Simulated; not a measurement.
## Stack of 1T-NiS2 under 2H-WSTe, shifted by two thirds of the diagonal in a perpendicular field

What dipole does a perpendicular field induce in the stack of 1T-NiS2 under 2H-WSTe, shifted by two thirds of the diagonal? A positive field points along +c.

Calculated with an electronic-structure code; plane-wave DFT, PBE-D3(BJ), built-in PAW.

### Step 1. The structure

The cell holds 6 atoms: 3 S, 1 Ni, 1 Te and 1 W. Its edges and angles: a = 3.357 Å, b = 3.357 Å, c = 48.801 Å, α = 90.0°, β = 90.0°, γ = 120.0°. Regions: layer 1: 1T-NiS2, 3 atoms (2 S and 1 Ni); layer 2: 2H-WSTe, 3 atoms (1 Te, 1 W and 1 S). Vacuum lies along c.

### Step 2. Relaxing the slab

The starting cell is a guess, so the in-plane lattice and the atoms are relaxed first, with the slab cut off from its images along the normal.

input.yaml reads:

```yaml
crystal:
  lattice:
    - [3.3575, 0.0, 0.0]
    - [-1.67875, 2.9076802932, 0.0]
    - [0.0, 0.0, 48.8010629293]
  atoms:
    - { symbol: S, position: [0.6666666667, 0.3333333333, 0.4088025711] }
    - { symbol: Ni, position: [0.0, 0.0, 0.429677247] }
    - { symbol: S, position: [0.3333333333, 0.6666666667, 0.4505519228] }
    - { symbol: Te, position: [0.0, 0.0, 0.5150996972] }
    - { symbol: W, position: [0.6666666667, 0.3333333333, 0.5580522193] }
    - { symbol: S, position: [0.0, 0.0, 0.5911974289] }
  periodic: [true, true, false]
kpoints:
  mp_grid: { grid: [12, 12, 1] }
hamiltonian:
  xc: pbe
  dispersion: d3bj
scf:
  occupations: { method: fermi_dirac, width: 0.05 }
  convergence: { dr2_threshold: 1.0e-09 }
relax:
  f_tol: 0.004
  max_steps: 90
  cell: {}
output:
  write_potential: true
  write_density: true
  volumetric_format: npy
```

The run is started by

```bash
$ dft run input.yaml --threads 2 --pin off --max-ram 3072MiB --backend cpu --events-out ev --progress --plain --runs-dir out
```

Numbers of over 12 decimals in the logs are rounded to 6 here.

Log:

```text
Warning: relax.cell: scf.convergence.dr2_threshold = 1e-9 eV is looser than the 1.67949530487e-10 eV advised for a relaxation that steers and ends on the stress (1e-10 eV for each atom of the cell: 6, times the square of relax.cell.stress_2d_tol = 0.05 N/m over 18.9 Å (the atoms' height at the walk's start and 5 Å past either face), 2.645e-2 GPa, over a crystal's default 0.05). What an SCF threshold leaves in a stress goes as its square root, and in the free energy as the threshold itself, and one threshold admits the most on a small cell: [figures from the program's tests cut] Set scf.convergence.dr2_threshold to 1.67949530487e-10 eV or tighter. [rest of the remark cut]
Engine: dft, x86_64-unknown-linux-gnu
Pseudopotentials: kind: paw
Pseudopotential: S, paw, valence charge 6, recommended cutoff 420 eV (normal), S.paw
Pseudopotential: Ni, paw, valence charge 18, recommended cutoff 420 eV (normal), Ni.paw
Pseudopotential: Te, paw, valence charge 16, recommended cutoff 420 eV (normal), Te.paw
Pseudopotential: W, paw, valence charge 14, recommended cutoff 420 eV (normal), W.paw
Functional definition: PBE
  parameter kappa = 0.804
  parameter beta = 0.066725
  exchange = pbe_x(kappa = kappa, mu = beta*pi^2/3)
  correlation = pbe_c(beta = beta)
Crystal: 6 atoms, lattice volume = 476.422 Å³
Basis set: ecut = 420 eV, 9439 PW (Γ), exchange–correlation on 48×48×720 points (8 copies of the dense FFT grid, shifted against one another)
Bands: 40, of which v1, the nominal top of the filled ones, is band 33 counted from 1 (32 counted from 0)
Symmetry: 6 space group operations
Space group: P3m1 (ITA 156), of the structure as read, at distance tolerance 7.8e-5 Å
k-points: 19 of 144 (time reversal used)
Non-local potential: S, projectors of the file, l = 0: 2, l = 1: 2, l = 2: 2
Non-local potential: Ni, projectors of the file, l = 0: 3, l = 1: 2, l = 2: 3, l = 3: 1
Non-local potential: Te, projectors of the file, l = 0: 2, l = 1: 2, l = 2: 2, l = 3: 2
Non-local potential: W, projectors of the file, l = 0: 3, l = 1: 2, l = 2: 2, l = 3: 1
PAW form: soft (Blöchl's): semilocal exchange-correlation on the pseudo side does not see the compensation charge
PAW one-centre angular grid: S, 110 points (default); XC on 64 Gauss nodes
PAW one-centre angular grid: Ni, 590 points (default); XC on 64 Gauss nodes
PAW one-centre angular grid: Te, 590 points (default); XC on 64 Gauss nodes
PAW one-centre angular grid: W, 590 points (default); XC on 64 Gauss nodes
Initial density: superposition of atomic densities (neutral atoms: chi_scale 0, normalization atom), corrected by the library's trained network
Initial wavefunctions: pseudopotential atomic-orbital guess
Functional: x = pbe(κ = 0.804, μ = 0.219515), c = pbe(β = 0.066725)
SCF iter   1: F=—  HF=-25914.060713 eV  |F-HF|=—  |Δ(HF+E_count)|=         —  Δρ=4.37e-3  dr2=1.37e0  ethr=1.77e-3  ⟨swp⟩=19.4  Hψ=5760  notcnv=0
preconditioner: auto → LDOS  [insulator: Δε(μ)=0.505 eV  Ē_g=7.442 eV  σ=0.050 eV  W_gap=0.99  n_scr=30 (ndim 8)  ℏωp=10.8 eV  f_vac=0.744  D(μ)=0.05/eV (n_scr^D=2)  ε∞_Penn≈3.1  β→1.0]
SCF iter   2: F=—  HF=-25914.034533 eV  |F-HF|=—  |Δ(HF+E_count)|=   2.62e-2  Δρ=5.90e-3  dr2=1.53e0  ethr=1.77e-3  ⟨swp⟩=4.2  Hψ=1193  notcnv=0  defer=6
SCF iter   3: F=—  HF=-25913.977427 eV  |F-HF|=—  |Δ(HF+E_count)|=   5.71e-2  Δρ=1.47e-3  dr2=1.23e-1  ethr=1.77e-3  ⟨swp⟩=3.0  Hψ=1111  notcnv=0  defer=14
SCF iter   4: F=—  HF=-25913.970239 eV  |F-HF|=—  |Δ(HF+E_count)|=   7.19e-3  Δρ=1.74e-3  dr2=2.80e-2  ethr=1.86e-4  ⟨swp⟩=3.6  Hψ=1551  notcnv=0  defer=16
SCF iter   5: F=—  HF=-25913.966905 eV  |F-HF|=—  |Δ(HF+E_count)|=   3.33e-3  Δρ=5.68e-4  dr2=6.19e-3  ethr=4.25e-5  ⟨swp⟩=2.3  Hψ=1226  notcnv=0  defer=16
SCF iter   6: F=—  HF=-25913.966638 eV  |F-HF|=—  |Δ(HF+E_count)|=   2.67e-4  Δρ=2.74e-4  dr2=2.01e-3  ethr=9.38e-6  ⟨swp⟩=2.5  Hψ=1035  notcnv=0  defer=16
SCF iter   7: F=—  HF=-25913.966627 eV  |F-HF|=—  |Δ(HF+E_count)|=   1.11e-5  Δρ=1.51e-4  dr2=2.89e-4  ethr=3.05e-6  ⟨swp⟩=2.1  Hψ=1003  notcnv=0  defer=16
SCF iter   8: F=—  HF=-25913.966616 eV  |F-HF|=—  |Δ(HF+E_count)|=   1.12e-5  Δρ=5.72e-5  dr2=4.03e-5  ethr=4.38e-7  ⟨swp⟩=3.0  Hψ=1271  notcnv=0  defer=16
SCF iter   9: F=—  HF=-25913.966571 eV  |F-HF|=—  |Δ(HF+E_count)|=   4.52e-5  Δρ=2.48e-5  dr2=7.54e-6  ethr=6.11e-8  ⟨swp⟩=2.7  Hψ=1291  notcnv=0  defer=16
SCF iter  10: F=—  HF=-25913.966579 eV  |F-HF|=—  |Δ(HF+E_count)|=   8.33e-6  Δρ=6.40e-6  dr2=8.91e-7  ethr=1.14e-8  ⟨swp⟩=2.8  Hψ=1343  notcnv=0  defer=16
SCF iter  11: F=—  HF=-25913.966461 eV  |F-HF|=—  |Δ(HF+E_count)|=   1.18e-4  Δρ=5.53e-6  dr2=4.15e-7  ethr=1.35e-9  ⟨swp⟩=2.8  Hψ=1349  notcnv=0  defer=16
SCF iter  12: F=—  HF=-25913.966461 eV  |F-HF|=—  |Δ(HF+E_count)|=   1.17e-8  Δρ=2.46e-6  dr2=5.36e-8  ethr=6.29e-10  ⟨swp⟩=1.7  Hψ=975  notcnv=0  defer=16
SCF iter  13: F=—  HF=-25913.966461 eV  |F-HF|=—  |Δ(HF+E_count)|=   1.72e-8  Δρ=4.79e-7  dr2=3.91e-9  ethr=8.13e-11  ⟨swp⟩=2.8  Hψ=1253  notcnv=0  defer=16
SCF iter  14: F=—  HF=-25913.966461 eV  |F-HF|=—  |Δ(HF+E_count)|=   1.68e-9  Δρ=4.19e-7  dr2=1.47e-9  ethr=1.52e-12  ⟨swp⟩=12.9  Hψ=6632  notcnv=0
SCF iter  15: F=-25913.966461 eV  HF=-25913.966461 eV  |F-HF|=4.04e-10  |Δ(HF+E_count)|=   1.51e-9  Δρ=1.29e-7  dr2=7.86e-11  ethr=1.52e-12  ⟨swp⟩=10.8  Hψ=5334  notcnv=0
SCF 1 converged in 15 iterations: F = -25913.966461 eV  dr2 = 7.86e-11
  greatest PAW one-centre occupation: 1.000 electrons in one spin orbital (limit 2), on the Ni atom at site 1 (counted from 0), in its partial waves of l = 1
relax step   1: F+E_penalty+E_count = -25913.96646139 eV  Δ(F+E_penalty+E_count) = +0.000e0 eV  max|allowed force component| = 2.079e0 eV/Å  Δτ_max = 0.0000 Å  P = -1.701 N/m  Ω = 476.422 Å³  fix = [c, alpha, beta]  reactions: c +0.000 N/m  (15 SCF iters, accepted)
Crystal: 6 atoms, lattice volume = 471.890 Å³
Basis set: ecut = 420 eV, 9355 PW (Γ), exchange–correlation on 48×48×720 points (8 copies of the dense FFT grid, shifted against one another)
Initial density: handed on by an earlier stage of this run
Initial wavefunctions: those handed on with the density
iter 1 solved again at ethr=3.76e-4 eV; its pass at ethr=3.10e-3 eV (dr2=2.48e-1 eV) is discarded
SCF iter   1: F=—  HF=-25914.560798 eV  |F-HF|=—  |Δ(HF+E_count)|=         —  Δρ=6.19e-3  dr2=2.62e-1  ethr=3.76e-4  ⟨swp⟩=2.4  Hψ=5747  notcnv=0
preconditioner: auto → LDOS  [metal: Δε(μ)=0.112 eV  Ē_g=7.893 eV  σ=0.050 eV  W_gap=0.46  n_scr=30 (ndim 8)  ℏωp=10.8 eV  f_vac=0.746  D(μ)=0.76/eV (n_scr^D=8)  β→1.0]
[...]
SCF iter  11: F=—  HF=-25914.606288 eV  |F-HF|=—  |Δ(HF+E_count)|=   2.44e-8  Δρ=9.76e-7  dr2=5.20e-9  ethr=1.47e-11  ⟨swp⟩=3.4  Hψ=1696  notcnv=0  defer=15
SCF iter  12: F=-25914.606288 eV  HF=-25914.606288 eV  |F-HF|=1.64e-8  |Δ(HF+E_count)|=   5.55e-9  Δρ=2.42e-7  dr2=9.32e-10  ethr=1.52e-12  ⟨swp⟩=11.4  Hψ=7415  notcnv=0
SCF 3 converged in 12 iterations: F = -25914.606288 eV  dr2 = 9.32e-10
relax step   3: F+E_penalty+E_count = -25914.60628789 eV  Δ(F+E_penalty+E_count) = -8.884e-2 eV  max|allowed force component| = 1.945e-1 eV/Å  Δτ_max = 0.1936 Å  P = +1.865 N/m  Ω = 460.819 Å³  energy of the carried Pulay correction = +6.628e-4 eV  fix = [c, alpha, beta]  reactions: c +0.000 N/m  (12 SCF iters, accepted)
[...]
relax step   4: F+E_penalty+E_count = -25914.61840937 eV  Δ(F+E_penalty+E_count) = -1.212e-2 eV  max|allowed force component| = 3.715e-2 eV/Å  Δτ_max = 0.0700 Å  P = +0.094 N/m  Ω = 467.316 Å³  energy of the carried Pulay correction = +3.842e-4 eV  fix = [c, alpha, beta]  reactions: c +0.000 N/m  (11 SCF iters, accepted)
[...]
relax step   5: F+E_penalty+E_count = -25914.61901774 eV  Δ(F+E_penalty+E_count) = -6.084e-4 eV  max|allowed force component| = 3.288e-2 eV/Å  Δτ_max = 0.0153 Å  P = +0.099 N/m  Ω = 467.532 Å³  energy of the carried Pulay correction = +3.750e-4 eV  fix = [c, alpha, beta]  reactions: c +0.000 N/m  (10 SCF iters, accepted)
[...]
relax step   6: F+E_penalty+E_count = -25914.61926742 eV  Δ(F+E_penalty+E_count) = -2.497e-4 eV  max|allowed force component| = 1.119e-2 eV/Å  Δτ_max = 0.0183 Å  P = -0.006 N/m  Ω = 468.067 Å³  energy of the carried Pulay correction = +3.522e-4 eV  fix = [c, alpha, beta]  reactions: c -0.000 N/m  (10 SCF iters, accepted)
[...]
relax step   7: F+E_penalty+E_count = -25914.61927828 eV  Δ(F+E_penalty+E_count) = -1.086e-5 eV  max|allowed force component| = 3.361e-3 eV/Å  Δτ_max = 0.0017 Å  P = +0.000 N/m  Ω = 467.972 Å³  energy of the carried Pulay correction = +3.562e-4 eV  fix = [c, alpha, beta]  reactions: c +0.000 N/m  (8 SCF iters, accepted)
Initial wavefunctions: pseudopotential atomic-orbital guess (no wavefunctions were taken with the density)
iter 1 solved again at ethr=2.17e-7 eV; its pass at ethr=3.10e-3 eV (dr2=1.43e-4 eV) is discarded
SCF iter   1: F=—  HF=-25914.619064 eV  |F-HF|=—  |Δ(HF+E_count)|=         —  Δρ=1.11e-5  dr2=8.11e-8  ethr=2.17e-7  ⟨swp⟩=6.3  Hψ=9612  notcnv=0
eigensolver tolerance schedule: the retry pair's looser diagonalisation over-reported the residual by 1760.22 of it (diagonalisation noise at 0.14 of the residual, at the tolerance the schedule requests for it); recorded, not acted on — ethr = c·dr2/N_el stays at c = 1.0e-1
SCF iter   2: F=—  HF=-25914.618933 eV  |F-HF|=—  |Δ(HF+E_count)|=   1.30e-4  Δρ=2.48e-5  dr2=2.79e-6  ethr=1.23e-10  ⟨swp⟩=5.5  Hψ=2860  notcnv=0
SCF iter   3: F=—  HF=-25914.618933 eV  |F-HF|=—  |Δ(HF+E_count)|=   7.97e-7  Δρ=5.28e-6  dr2=1.43e-7  ethr=1.23e-10  ⟨swp⟩=3.1  Hψ=1605  notcnv=0
SCF iter   4: F=—  HF=-25914.618933 eV  |F-HF|=—  |Δ(HF+E_count)|=   5.93e-7  Δρ=4.33e-6  dr2=6.68e-8  ethr=1.23e-10  ⟨swp⟩=2.8  Hψ=1565  notcnv=0
SCF iter   5: F=—  HF=-25914.618933 eV  |F-HF|=—  |Δ(HF+E_count)|=   1.66e-8  Δρ=2.20e-6  dr2=2.08e-8  ethr=1.01e-10  ⟨swp⟩=1.7  Hψ=905  notcnv=0
SCF iter   6: F=-25914.618933 eV  HF=-25914.618933 eV  |F-HF|=9.08e-9  |Δ(HF+E_count)|=   9.37e-9  Δρ=3.02e-7  dr2=6.26e-10  ethr=1.52e-12  ⟨swp⟩=16.6  Hψ=7557  notcnv=0
SCF 8 converged in 6 iterations: F = -25914.618933 eV  dr2 = 6.26e-10
relax step   8: F+E_penalty+E_count = -25914.61893316 eV  Δ(F+E_penalty+E_count) = +3.451e-4 eV  max|allowed force component| = 3.360e-3 eV/Å  Δτ_max = 0.0000 Å  P = +0.001 N/m  Ω = 467.972 Å³  fix = [c, alpha, beta]  reactions: c +0.000 N/m  stress off target by 6.10e-4 N/m on what of the cell is left free  SCF on the basis re-selected at this cell (its energy is not comparable with the rows above)  (6 SCF iters)
basis re-selected at this cell: Δ(F+E_penalty+E_count) = +3.451e-4 eV, ΔP = +0.000 N/m vs the last step (what re-selecting the basis moved, of the pressure what is left beyond the Pulay correction that the steps carried, after the strain that the cell walked since its last selection, with what the two solves' SCF thresholds leave and, on support functions, any second-order correction that the steps lacked; it is no m [...]
WARN: The input density's exchange-correlation potential varies sharply where the density is thin. Do not read a vacuum level from v_tot or v_xc, or from such a field of the output density. On a cell that repeats whose density bears no net charge and no dipole along the vacuum's axis use v_es (v_loc + v_h of the components); under efield.dipole_correction with no amplitude use v_es + v_field, which holds any external [...]
SCF converged after 6 iterations
Free energy (F): -25914.618933 eV
Harris-Foulkes:  -25914.618933 eV  (|F-HF|=9.08e-9)
Internal energy: -25914.610284 eV  (E = F + TS)
E sigma→0 (E₀):  -25914.614608 eV
Entropy (-TS):   -0.008649 eV (-1.442 meV/atom)
Fermi energy:    -5.498140 eV
--- Per-component energies (eV) ---
  E_band       = -1915.402684
  E_kinetic    = 1234.827252
  E_local      = -368947.926755  (includes V_loc(G=0)·N_el)
  E_nonlocal   = 407.327651
  E_hartree    = 183572.084750
  E_xc         = -768.342374
  E_vxc        = -716.054680  (∫ρ·V_xc dr)
  E_paw        = -16651.532824  (= ΣΔE_a)
  E_vpaw       = -1037.747644  (= ΣTr[D̂ρ^β])
  E_aug_tail   = 0.000284  (compensation charges beyond the density's cutoff)
  E_ewald      = 175241.119785
  E_disp       = -2.168053  (pairwise vdW)
  E_smearing   = -0.008649  (= −TS)
  E_closure    = 0.000000  (closes the sum)
  Σ components = -25914.618933   (vs F -25914.618933, Δ=0.00e0)
--- Forces (eV/Å), atoms counted from 1 ---
  atom   1  S      0.00000000    -0.00000000    -0.00057443
  atom   2  Ni    -0.00000000    -0.00000000     0.00144916
  atom   3  S     -0.00000000    -0.00000000    -0.00088523
  atom   4  Te    -0.00000000    -0.00000000    -0.00137370
  atom   5  W      0.00000000     0.00000000     0.00336052
  atom   6  S      0.00000000    -0.00000000    -0.00197584
  max |Σ_I F_I| component: 4.73e-7 eV/Å
--- 2D stress c σ (N/m, compression-positive) ---
        0.000610       0.000000       0.000000
        0.000000       0.000610       0.000000
        0.000000       0.000000       0.000000
  P = ½ c Tr σ = 0.0006 N/m
--- Band table (eV; the first three rows and the last of 19) ---
  k-point 0: bands = [... 29 lower, -6.2225, -5.9867, -5.9867, -5.4806, -4.0889, -4.0889, -2.7924, -2.7924, ... 3 higher]
  k-point 1: bands = [... 29 lower, -6.3353, -6.0656, -5.9814, -5.5363, -4.4588, -4.1498, -2.9110, -2.7197, ... 3 higher]
  k-point 2: bands = [... 29 lower, -6.6412, -6.3179, -5.9854, -5.8217, -5.1062, -4.2557, -3.3098, -2.8270, ... 3 higher]
  k-point 18: bands = [... 29 lower, -7.6379, -7.4361, -7.3598, -5.8304, -5.2069, -5.1120, -4.1396, -2.9277, ... 3 higher]
  the weakly bound empty levels are not read free of the cell's end (no_gap_told)
--- Relaxed structure (7 steps of the walk, 7 accepted, 1 SCFs on fresh bases) ---
  F+E_penalty+E_count = -25914.61893316 eV   max|allowed force component| = 3.360e-3 eV/Å   (the final SCF, on the basis selected at the relaxed cell)
  cell:  # Å, volume = 467.9719 Å³
    - [3.327591, 0.0, 0]
    - [-1.663795, 2.881778, 0]
    - [0, 0, 48.8010629293]
  atoms:
    - { symbol: S, position: [0.666667, 0.333333, 0.407479] }
    - { symbol: Ni, position: [-1.8503717079239368e-17, -1.2335811384543335e-17, 0.431608] }
    - { symbol: S, position: [0.333333, 0.666667, 0.455664] }
    - { symbol: Te, position: [-1.85037170792401e-17, -1.2335811384544484e-17, 0.516459] }
    - { symbol: W, position: [0.666667, 0.333333, 0.555891] }
    - { symbol: S, position: [-1.8503717079240105e-17, -1.2335811384544495e-17, 0.586281] }
```

Run time: 6.9 min. Hardware: 2 threads of Intel Xeon at 2.50GHz (Skylake/Cascade Lake), shared host; peak memory 0.88 GiB; 13 min of CPU time.

This run has no spin polarisation, although Ni can carry a moment.

Step by step:

| step | energy less that of the first step (eV) | largest force component (eV/Å) | volume (Å³) |
| --- | --- | --- | --- |
| 1 | 0.0000 | 2.0789 | 476.42 |
| 2 | -0.5510 | 0.9266 | 471.89 |
| 3 | -0.6398 | 0.1945 | 460.82 |
| 4 | -0.6519 | 0.0372 | 467.32 |
| 5 | -0.6526 | 0.0329 | 467.53 |
| 6 | -0.6528 | 0.0112 | 468.07 |
| 7 | -0.6528 | 0.0034 | 467.97 |
| 8* | -0.6525 | 0.0034 | 467.97 |

Relaxation steps marked * repeat the geometry before them on a plane-wave basis chosen anew for their cell, so energy and pressure can jump there.

The run keeps the 6 symmetry operations that it works with, so distortions that break them were not tested.

| cell as run | before | after | change |
| --- | --- | --- | --- |
| a (Å) | 3.357 | 3.328 | -0.9 % |
| b (Å) | 3.357 | 3.328 | -0.9 % |

The atoms that moved most (Å, along periodic axes as changes of fractional coordinates times the final cell, across vacuum about the mean position):

| atom | dx | dy | dz | length |
| --- | --- | --- | --- | --- |
| S3 | 0.000 | 0.000 | 0.249 | 0.249 |
| S6 | 0.000 | 0.000 | -0.240 | 0.240 |
| W5 | 0.000 | 0.000 | -0.105 | 0.105 |
| Ni2 | 0.000 | 0.000 | 0.094 | 0.094 |
| Te4 | 0.000 | 0.000 | 0.066 | 0.066 |
| S1 | 0.000 | 0.000 | -0.065 | 0.065 |

The relaxed structure:

```xyz
6
Lattice="3.3276 0.0000 0.0000 -1.6638 2.8818 0.0000 0.0000 0.0000 48.8011" Properties=species:S:1:pos:R:3
S     1.6638    0.9606   19.8854
Ni    0.0000    0.0000   21.0629
S     0.0000    1.9212   22.2369
Te    0.0000    0.0000   25.2037
W     1.6638    0.9606   27.1280
S     0.0000    0.0000   28.6111
```

Numbers from this step:

- energy at zero smearing: -25914.6146 eV

The lattice constant a goes from 3.357 to 3.328 Å.

[end of part 1 of 2]

[Logs are printed without paths, hosts, clocks, repeated set-up lines and the standing remarks that a program may print on its own settings, such as how far it seeks lower states.]

[Hosts, paths, dates, database ids (printed as entryN), source tags and the programs' standing remarks are cut or masked in the printed files.]

[Maps of the electrostatic potential energy from the program leave out the sawtooth potential of an applied field or a dipole correction, so their vacuum need not be flat; planar profiles and work functions include it.]
